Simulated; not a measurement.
# TiSi (model cell, started as CsCl type): from the cell to its phonons

Aim: the vibrations of TiSi (model cell, started as CsCl type), their spectra, and whether the structure is stable.

Method: DFT PBEsol, scalar-relativistic, plane waves, PAW.

This is a report of a sequence of runs, with most program output left out.

The structure was built from a prototype and need not be the compound's stable phase.

## 1. Set-up

Symmetry: Pm-3m, No. 221, cubic system. The conventional cell has a = 3.068 Å, b = 3.068 Å, c = 3.068 Å, α = 90.00°, β = 90.00°, γ = 90.00°. Nearest to Ti lie 8 Si at 2.66 Å. Nearest to Si lie 8 Ti at 2.66 Å. Farther neighbours are not listed.

## 2. Relaxation

The cell and atoms are relaxed, since residual forces and stress would shift the frequencies.

input.yaml reads:

```yaml
crystal:
  lattice:
    - [3.06827, 0.0, 0.0]
    - [0.0, 3.06827, 0.0]
    - [0.0, 0.0, 3.06827]
  atoms:
    - { symbol: Ti, position: [0.0, 0.0, 0.0] }
    - { symbol: Si, position: [0.5, 0.5, 0.5] }
kpoints:
  mp_grid: { grid: [12, 12, 12] }
hamiltonian:
  xc: pbesol
scf:
  occupations: { method: gaussian, width: 0.1 }
output:
  forces: true
  stress: true
  eigenvalues: true
  write_density: true
  write_potential: true
  elf: true
  volumetric_format: npy
relax:
  adjacent_minimum: "off"
  f_tol: 0.005
  max_steps: 80
  cell: { stress_tol: 0.05 }
```

Run with:

```
dft run input.yaml --threads 4 --pin off --max-ram 7168MiB --backend cpu --events-out ev --progress --plain --runs-dir out
```

Wall time 2.2 s (4 threads of Arm Neoverse V2, shared host); peak memory 0.35 GiB.

Relaxation path:

| step | energy less that of the first step (eV) | largest force component (eV/Å) | pressure (GPa) | volume (Å³) |
| --- | --- | --- | --- | --- |
| 1 | 0.0000 | 0.0000 | 1.44 | 28.89 |
| 2 | -0.0012 | 0.0000 | -0.22 | 29.23 |
| 3 | -0.0013 | 0.0000 | 0.00 | 29.18 |
| 4* | -0.0013 | 0.0000 | 0.00 | 29.18 |

Relaxation steps marked * repeat the geometry before them on a plane-wave basis chosen anew for their cell, so energy and pressure can jump there.

The run keeps the 48 symmetry operations that it works with, so distortions that break them were not tested.

| conventional cell, symmetrised | before | after | change |
| --- | --- | --- | --- |
| a (Å) | 3.068 | 3.079 | +0.3 % |
| b (Å) | 3.068 | 3.079 | +0.3 % |
| c (Å) | 3.068 | 3.079 | +0.3 % |
| volume (Å³/atom) | 14.44 | 14.59 | +1.0 % |

The relaxed structure:

```xyz
2
Lattice="3.0788 0.0000 0.0000 0.0000 3.0788 0.0000 0.0000 0.0000 3.0788" Properties=species:S:1:pos:R:3 pbc="T T T"
Ti    0.0000    0.0000    0.0000
Si    1.5394    1.5394    1.5394
```

Numbers from this step:

| Property | Result |
| --- | --- |
| pressure | -6.54e-4 GPa |
| volume per atom | 14.59 Å³ |
| gap on the k-mesh | 0 eV |

Valence density in the ac plane at fractional y = 0.000, with atoms of Ti within 0.2 Å of it. It is the smooth field of the valence electrons, not physical close to the nuclei.

Ten even steps from '0' (0 e/Å³) to '9' (10 e/Å³):
```
9863000000000368
7641000000000146
3310000000000013
1000000000000000
0000000000000000
0000000000000000
0000000000000000
0000000000000000
0000000000000000
0000000000000000
0000000000000000
1000000000000000
3310000000000013
7641000000000146
9863000000000368
9973100000001379
```
Columns run along a (3.1 Å), rows up along c (3.1 Å). Atoms in or near the plane, at fractional coordinates: Ti at (0.00, 0.00).

Electrostatic potential energy in the ac plane at fractional y = 0.000, with atoms of Ti within 0.2 Å of it. With pseudopotentials it is smooth inside the atoms' cores, unlike the true potential.

Ten even steps from '_' (-25 eV) to '@' (15 eV):
```
______..--**%%@@@@@@%%**--..____
______::==##@@@@@@@@@@##==::____
....::==**%%@@@@@@@@@@%%**==::..
----==**%%@@@@@@@@@@@@@@%%**==--
****##%%@@@@@@@@@@@@@@@@@@%%##**
%%%%@@@@@@@@@@@@@@@@@@@@@@@@@@%%
@@@@@@@@@@@@@@@@@@@@@@@@@@@@@@@@
@@@@@@@@@@@@@@@@@@@@@@@@@@@@@@@@
@@@@@@@@@@@@@@@@@@@@@@@@@@@@@@@@
%%%%@@@@@@@@@@@@@@@@@@@@@@@@@@%%
****##%%@@@@@@@@@@@@@@@@@@%%##**
----==**%%@@@@@@@@@@@@@@%%**==--
....::==**%%@@@@@@@@@@%%**==::..
______::==##@@@@@@@@@@##==::____
______..--**%%@@@@@@%%**--..____
______..--**%%@@@@@@%%**--..____
```
Columns run along a (3.1 Å; values clipped at the 3rd and 97th percentile), rows up along c (3.1 Å). Atoms in or near the plane, at fractional coordinates: Ti at (0.00, 0.00).

ELF in the ac plane at fractional y = 0.000, with atoms of Ti within 0.2 Å of it. It is the smooth field of the valence electrons, not physical close to the nuclei.

Ten even steps from '0' (0.00) to '9' (0.69):
```
1379622454226973
6798422454224897
9985212454212589
7642123555321246
3221234565432122
2222345666543222
4444556666655444
5555566666665555
4444556666655444
2222345666543222
3221234565432122
7642123555321246
9985212454212589
6798422454224897
1379622454226973
0169732454237961
```
Columns run along a (3.1 Å), rows up along c (3.1 Å). Atoms in or near the plane, at fractional coordinates: Ti at (0.00, 0.00).

In this step the volume went from 14.44 to 14.59 Å³/atom.

## 3. Tight relaxation

Phonons need a cell at rest on their own settings, so the relaxation is repeated with tight tolerances on forces and stress on the k mesh and occupations of the first response run.

input.yaml, the sections that differ from step 2:

```yaml
crystal:
  lattice:
    - [3.0788083197, 0.0, 0.0]
    - [0.0, 3.0788083197, 0.0]
    - [0.0, 0.0, 3.0788083197]
  atoms:
    - { symbol: Ti, position: [0.0, 0.0, 0.0] }
    - { symbol: Si, position: [0.5, 0.5, 0.5] }
scf:
  occupations: { method: methfessel_paxton, width: 0.15 }
relax:
  adjacent_minimum: "off"
  f_tol: 0.001
  max_steps: 60
  cell: { stress_tol: 0.01 }
# kpoints, hamiltonian, output: as in step 2
```

Elapsed: 1.6 s, on 4 threads; peak memory 0.34 GiB; 5.2 s of CPU time.

Little changed from the start: no atom moved by 0.005 Å and no cell edge by 0.1 %.

This step gave:

```
pressure : 0.005846 GPa
```

Electrostatic potential energy in the ac plane at fractional y = 0.000, with atoms of Ti within 0.2 Å of it. With pseudopotentials it is smooth inside the atoms' cores, unlike the true potential.

Ten even steps from '0' (-25 eV) to '9' (15 eV):
```
0001368999863100
0002479999974200
1124689999986421
3346899999998643
6678999999999876
8899999999999998
9999999999999999
9999999999999999
9999999999999999
8899999999999998
6678999999999876
3346899999998643
1124689999986421
0002479999974200
0001368999863100
0001368999863100
```
Columns run along a (3.1 Å; values clipped at the 3rd and 97th percentile), rows up along c (3.1 Å). Atoms in or near the plane, at fractional coordinates: Ti at (0.00, 0.00).

Valence density in the ac plane at fractional y = 0.000, with atoms of Ti within 0.2 Å of it. It is the smooth field of the valence electrons, not physical close to the nuclei.

Ten even steps from '0' (0 e/Å³) to '9' (10 e/Å³):
```
9863000000000368
7641000000000146
3310000000000013
1000000000000000
0000000000000000
0000000000000000
0000000000000000
0000000000000000
0000000000000000
0000000000000000
0000000000000000
1000000000000000
3310000000000013
7641000000000146
9863000000000368
9973100000001379
```
Columns run along a (3.1 Å), rows up along c (3.1 Å). Atoms in or near the plane, at fractional coordinates: Ti at (0.00, 0.00).

ELF in the ac plane at fractional y = 0.000, with atoms of Ti within 0.2 Å of it. It is the smooth field of the valence electrons, not physical close to the nuclei.

Ten even steps from '0' (0.00) to '9' (0.69):
```
1379622454226973
6798422454224897
9985212454212589
7642123555321246
3221234565432122
2222345666543222
4444556666655444
5555566666665555
4444556666655444
2222345666543222
3221234565432122
7642123555321246
9985212454212589
6798422454224897
1379622454226973
0169732454237961
```
Columns run along a (3.1 Å), rows up along c (3.1 Å). Atoms in or near the plane, at fractional coordinates: Ti at (0.00, 0.00).

The forces vanish by symmetry and the pressure is 0.006 GPa, within the tolerances set. The cell now holds 14.59 Å³/atom.

## 4. The dispersion

Stability and thermal properties need the whole zone. Linear response on a 4×4×4 q mesh gives force constants as far as a supercell of that size would.

input.yaml reads:

```yaml
crystal:
  lattice:
    - [3.0785452698, 0.0, 0.0]
    - [0.0, 3.0785452698, 0.0]
    - [0.0, 0.0, 3.0785452698]
  atoms:
    - { symbol: Ti, position: [0.0, 0.0, 0.0] }
    - { symbol: Si, position: [0.5, 0.5, 0.5] }
kpoints:
  mp_grid: { grid: [12, 12, 12] }
hamiltonian:
  xc: pbesol
scf:
  occupations: { method: methfessel_paxton, width: 0.15 }
output:
  eigenvalues: true
phonons:
  method: dfpt
  qmesh: [4, 4, 4]
  temperatures: { t_max: 1000, t_step: 50 }
  qpath:
    path:
      - [[0.0, 0.0, 0.0], [0.0, 0.5, 0.0], [0.5, 0.5, 0.0], [0.0, 0.0, 0.0], [0.5, 0.5, 0.5], [0.0, 0.5, 0.0]]
      - [[0.5, 0.5, 0.5], [0.5, 0.5, 0.0]]
    npoints: 10
```

Elapsed: 2 min, on 4 threads; peak memory 1.2 GiB; 7.5 min of CPU time.

This step gave:

| Property | Result |
| --- | --- |
| sum-rule residual before enforcement | 8.26e-6 eV/Å² |
| lowest frequency on the path | -193.6 cm⁻¹ |
| point group | m-3m |
| highest frequency on the path or at a solved wavevector | 304.8 cm⁻¹ |
| highest optical mode at the zone centre (no LO-TO term) | 275.6 cm⁻¹ |
| lowest optical zone-centre mode | 275.6 cm⁻¹ |
| lowest mode on the q mesh (acoustic modes at Γ apart) | -193.6 cm⁻¹ |

Frequencies (cm⁻¹) solved at each irreducible wavevector; negative means imaginary. Frequencies by wavevector, by row:

| q in reciprocal lattice units | star | mode 1 | mode 2 | mode 3 | mode 4 | mode 5 | mode 6 |
| --- | --- | --- | --- | --- | --- | --- | --- |
| 0 0 0 | 1 | 0 | 0 | 0 | 275.6 | 275.6 | 275.6 |
| 0 0 0.25 | 6 | -119.4 | -119.4 | -108 | 261.2 | 261.2 | 279 |
| 0 0 -0.5 | 3 | -114.3 | -114.3 | 167 | 181.8 | 188.5 | 188.5 |
| 0 0.25 0.25 | 12 | -193.6 | -56.3 | 148.6 | 182.6 | 253.7 | 301.2 |
| 0 0.25 -0.5 | 12 | -140.4 | -94.8 | 107.8 | 203.6 | 266.8 | 271.4 |
| 0 -0.5 -0.5 | 3 | -191.4 | -191.4 | 130.6 | 176 | 304.8 | 304.8 |
| 0.25 0.25 0.25 | 8 | -146 | -146 | 83.8 | 242.2 | 264.8 | 264.8 |
| 0.25 0.25 -0.5 | 12 | -127.2 | -111.7 | 128.7 | 175.9 | 265.8 | 274.1 |
| 0.25 -0.5 -0.5 | 6 | -110.2 | -110.2 | 158 | 173.7 | 256.5 | 256.5 |
| -0.5 -0.5 -0.5 | 1 | 80.9 | 80.9 | 80.9 | 164.6 | 164.6 | 164.6 |

Interpolated from a 4×4×4 q mesh. Phonon branches along the path, in cm⁻¹:

| point | branch 1 | branch 2 | branch 3 | branch 4 | branch 5 | branch 6 |
| --- | --- | --- | --- | --- | --- | --- |
| Γ | 0 | 0 | 0 | 276 | 276 | 276 |
| halfway | -119 | -119 | -108 | 261 | 261 | 279 |
| X | -114 | -114 | 167 | 182 | 188 | 188 |
| halfway | -140 | -95 | 108 | 204 | 267 | 271 |
| M | -191 | -191 | 131 | 176 | 305 | 305 |
| halfway | -194 | -56 | 149 | 183 | 254 | 301 |
| Γ | 0 | 0 | 0 | 276 | 276 | 276 |
| halfway | -146 | -146 | 84 | 242 | 265 | 265 |
| R | 81 | 81 | 81 | 165 | 165 | 165 |
| halfway | -127 | -112 | 129 | 176 | 266 | 274 |
| X | -114 | -114 | 167 | 182 | 188 | 188 |
| jump to R | 81 | 81 | 81 | 165 | 165 | 165 |
| halfway | -110 | -110 | 158 | 174 | 256 | 256 |
| M | -191 | -191 | 131 | 176 | 305 | 305 |

The phonon density of states has structure finer than the step of the table below, so its rows give means over 20 cm⁻¹, whole bins alone (the curve runs from -192 to 308 cm⁻¹). Peaks (cm⁻¹: height): -172.5: 0.0190, 132.5: 0.0161, 197.5: 0.0243, 272.5: 0.0340, 292.5: 0.0341.

Tetrahedra on a 20×20×20 mesh, mean over bins of 5 cm-1. Interpolated from a 4×4×4 q mesh. Phonon density of states against wavenumber; means over each step:

wavenumber (cm⁻¹), phonon density of states (1/cm⁻¹/cell) and a bar:
```
     -180     0.0143 ############
     -160     0.0166 ##############
     -140     0.0155 #############
     -120     0.0150 #############
     -100     0.0140 ###########
      -80     0.0086 ######
      -60     0.0052 ###
      -40     0.0036 #
      -20     0.0030 
        0     0.0028 
       20     0.0026 
       40     0.0028 
       60     0.0031 
       80     0.0066 ####
      100     0.0096 #######
      120     0.0119 #########
      140     0.0114 #########
      160     0.0043 ##
      180     0.0115 #########
      200     0.0221 ####################
      220     0.0177 ###############
      240     0.0191 #################
      260     0.0288 ###########################
      280     0.0322 ##############################
```

The partial phonon density of states has structure finer than the step of the table below, so its rows give means over 20 cm⁻¹, whole bins alone (the curve runs from -203 to 324 cm⁻¹). Peaks (cm⁻¹: height): Si -173.5: 0.00815, -107.2: 0.00815, 138.2: 0.0035, 191.2: 0.0180, 227.7: 0.0132, 270.8: 0.0188; Ti -173.5: 0.0102, -107.2: 0.0108, 131.6: 0.0107, 168.0: 0.00515, 270.8: 0.0162.

Phonopy on the run's constants, 19x19x19 mesh, Gaussian sigma 3.8 cm-1. Interpolated from a 4×4×4 q mesh. The partial phonon density of states by wavenumber; means over each step; values in 1/cm⁻¹/cell:

| wavenumber (cm⁻¹) | Si | Ti |
| --- | --- | --- |
| -180 | 0.00638 | 0.00804 |
| -160 | 0.00729 | 0.00906 |
| -140 | 0.00690 | 0.00897 |
| -120 | 0.00575 | 0.00894 |
| -100 | 0.00599 | 0.00789 |
| -80 | 0.00405 | 0.00534 |
| -60 | 0.00230 | 0.00334 |
| -40 | 0.00114 | 0.00191 |
| -20 | 0.00106 | 0.00156 |
| 0 | 4.4e-4 | 7.0e-4 |
| 20 | 6.1e-4 | 9.2e-4 |
| 40 | 0.00137 | 0.00224 |
| 60 | 0.00176 | 0.00318 |
| 80 | 0.00218 | 0.00435 |
| 100 | 0.00280 | 0.00579 |
| 120 | 0.00300 | 0.00824 |
| 140 | 0.00270 | 0.00896 |
| 160 | 0.00152 | 0.00410 |
| 180 | 0.00986 | 0.00290 |
| 200 | 0.0164 | 0.00415 |
| 220 | 0.0119 | 0.00566 |
| 240 | 0.0115 | 0.00774 |
| 260 | 0.0154 | 0.0130 |
| 280 | 0.0176 | 0.0145 |
| 300 | 0.00959 | 0.00781 |

Second derivatives of the energy by pair, one row for each kind of neighbour of each atom listed. Each entry sums the pair over the periodic images of the supercell that the q mesh stands for, and in a polar crystal it holds the long-range dipole part too. Force constants by pair, by row:

| atom | neighbour | distance (Å) | third of the trace (eV/Å²) | along the pair's line (eV/Å²) |
| --- | --- | --- | --- | --- |
| Ti1 | itself | 0 | 3.811 | – |
| Ti1 | Si | 2.666 | -0.949 | -3.04 |
| Ti1 | Ti | 3.079 | -0.3129 | -0.8717 |
| Ti1 | Ti | 4.354 | 0.0698 | -0.2568 |
| Ti1 | Si | 5.105 | 0.0613 | 0.0466 |
| Ti1 | Ti | 5.332 | 0.1974 | 0.2357 |
| Ti1 | Ti | 6.157 | -0.0743 | -0.107 |
| Ti1 | Si | 6.71 | 0.0443 | 0.0618 |
| Ti1 | Ti | 6.884 | 0.0122 | 0.0682 |
| Si2 | itself | 0 | 3.411 | – |
| Si2 | Ti | 2.666 | -0.949 | -3.04 |
| Si2 | Si | 3.079 | 0.259 | 0.4026 |
| Si2 | Si | 4.354 | -0.0094 | 0.0337 |
| Si2 | Ti | 5.105 | 0.0613 | 0.0466 |
| Si2 | Si | 5.332 | 0.0407 | 0.0496 |
| Si2 | Si | 6.157 | -0.0461 | 0.0677 |
| Si2 | Ti | 6.71 | 0.0443 | 0.0618 |
| Si2 | Si | 6.884 | 0.0205 | -0.0079 |

Symmetry leaves 10 wavevectors to solve. The lowest mode among them, the acoustic zeros apart, lies at q = (0, 0.25, 0.25) and is imaginary, 193.6i cm⁻¹, so the energy falls along it.

## 5. Isotope substitution, element Si, natural mass 28.085 amu

An isotope changes the mass and not the force constants, so no new electronic calculation is needed; the shifts show which modes move this element.

The same force constants with the mass of Si changed from 28.085 to 29.974 u (phonopy, no LO-TO term). Both lists are sorted by frequency; levels can cross, so a row need not hold one and the same mode. Modes under 3 cm⁻¹ are left out. Isotope shifts, by row:

| q | rank | natural mass (cm⁻¹) | changed mass (cm⁻¹) |
| --- | --- | --- | --- |
| 0 0 0 | 4 | 275.6 | 270 |
| 0 0 0 | 5 | 275.6 | 270 |
| 0 0 0 | 6 | 275.6 | 270 |
| 0 0 0.25 | 1 | -119.4 | -118.2 |
| 0 0 0.25 | 2 | -119.4 | -118.2 |
| 0 0 0.25 | 3 | -108 | -106.6 |
| 0 0 0.25 | 4 | 261.2 | 255.4 |
| 0 0 0.25 | 5 | 261.2 | 255.4 |
| 0 0 0.25 | 6 | 279 | 273.6 |
| 0 0 -0.5 | 1 | -114.3 | -114.3 |
| 0 0 -0.5 | 2 | -114.3 | -114.3 |
| 0 0 -0.5 | 3 | 167 | 161.6 |
| 0 0 -0.5 | 4 | 181.8 | 181.8 |
| 0 0 -0.5 | 5 | 188.5 | 182.5 |
| 0 0 -0.5 | 6 | 188.5 | 182.5 |
| 0 0.25 0.25 | 1 | -193.6 | -191 |
| 0 0.25 0.25 | 2 | -56.26 | -55.68 |
| 0 0.25 0.25 | 3 | 148.6 | 148.5 |
| 0 0.25 0.25 | 4 | 182.6 | 176.9 |
| 0 0.25 0.25 | 5 | 253.7 | 248.1 |
| 0 0.25 0.25 | 6 | 301.2 | 295.5 |

A mode of this element alone would shift by -3.20 %. The highest zone-centre frequency without the field goes from 275.6 to 270.0 cm⁻¹ (-2.0 %). The product of the frequency ratios over all optical modes at Γ is 0.941; the product rule, (m/m′)^(3k/2) (M′/M)^(3/2) with k = 1 such atoms and M the mass of the cell, gives 0.941.

## 6. Another isotope, element Ti, natural mass 47.867 amu

The same for Ti, from 47.87 to 49.94 u.

The same force constants with the mass of Ti changed from 47.867 to 49.945 u (phonopy, no LO-TO term). Both lists are sorted by frequency; levels can cross, so a row need not hold one and the same mode. Modes under 3 cm⁻¹ are left out. Isotope shifts, by row:

| q | rank | natural mass (cm⁻¹) | changed mass (cm⁻¹) |
| --- | --- | --- | --- |
| 0 0 0 | 4 | 275.6 | 273.4 |
| 0 0 0 | 5 | 275.6 | 273.4 |
| 0 0 0 | 6 | 275.6 | 273.4 |
| 0 0 0.25 | 1 | -119.4 | -117.6 |
| 0 0 0.25 | 2 | -119.4 | -117.6 |
| 0 0 0.25 | 3 | -108 | -106.6 |
| 0 0 0.25 | 4 | 261.2 | 259.6 |
| 0 0 0.25 | 5 | 261.2 | 259.6 |
| 0 0 0.25 | 6 | 279 | 276.8 |
| 0 0 -0.5 | 1 | -114.3 | -111.9 |
| 0 0 -0.5 | 2 | -114.3 | -111.9 |
| 0 0 -0.5 | 3 | 167 | 167 |
| 0 0 -0.5 | 4 | 181.8 | 178 |
| 0 0 -0.5 | 5 | 188.5 | 188.5 |
| 0 0 -0.5 | 6 | 188.5 | 188.5 |
| 0 0.25 0.25 | 1 | -193.6 | -191.2 |
| 0 0.25 0.25 | 2 | -56.26 | -55.44 |
| 0 0.25 0.25 | 3 | 148.6 | 145.6 |
| 0 0.25 0.25 | 4 | 182.6 | 182.5 |
| 0 0.25 0.25 | 5 | 253.7 | 252.1 |
| 0 0.25 0.25 | 6 | 301.2 | 298.6 |

A mode of this element alone would shift by -2.10 %. The highest zone-centre frequency without the field goes from 275.6 to 273.4 cm⁻¹ (-0.8 %). The product of the frequency ratios over all optical modes at Γ is 0.977; the product rule, (m/m′)^(3k/2) (M′/M)^(3/2) with k = 1 such atoms and M the mass of the cell, gives 0.977.

## 7. Results

```
space group after relaxation (within 0.01 Å)            : Pm-3m
volume per atom                                         : 14.6 Å³
electronic character                                    : no gap on this mesh
highest optical mode at the zone centre (no LO-TO term) : 276 cm⁻¹
lowest optical zone-centre mode                         : 276 cm⁻¹
lowest mode on the q mesh (acoustic modes at Γ apart)   : -194 cm⁻¹
highest frequency on the path or at a solved wavevector : 305 cm⁻¹
imaginary modes on the 4×4×4 q mesh                     : yes
```

Modes are clearly imaginary (beyond 10i cm⁻¹) at 8 of the 10 irreducible wavevectors, most at q = (0, 0.25, 0.25) (193.6i cm⁻¹), so this structure is not a minimum of the energy. The optical modes at Γ form one degenerate level at 276 cm⁻¹. With no gap, or one that is small against the smearing, the frequencies hang on the k mesh and the smearing, most of all near Kohn anomalies. The starting cell was built on a prototype and not taken from a measurement, so the phase need not exist. These are harmonic frequencies at zero temperature: anharmonic shifts, linewidths and thermal expansion are left out.

[Logs are printed without paths, hosts, clocks, repeated set-up lines and the standing remarks that a program may print on its own settings, such as how far it seeks lower states.]

[Hosts, paths, dates, database ids (printed as entryN), source tags and the programs' standing remarks are cut or masked in the printed files.]
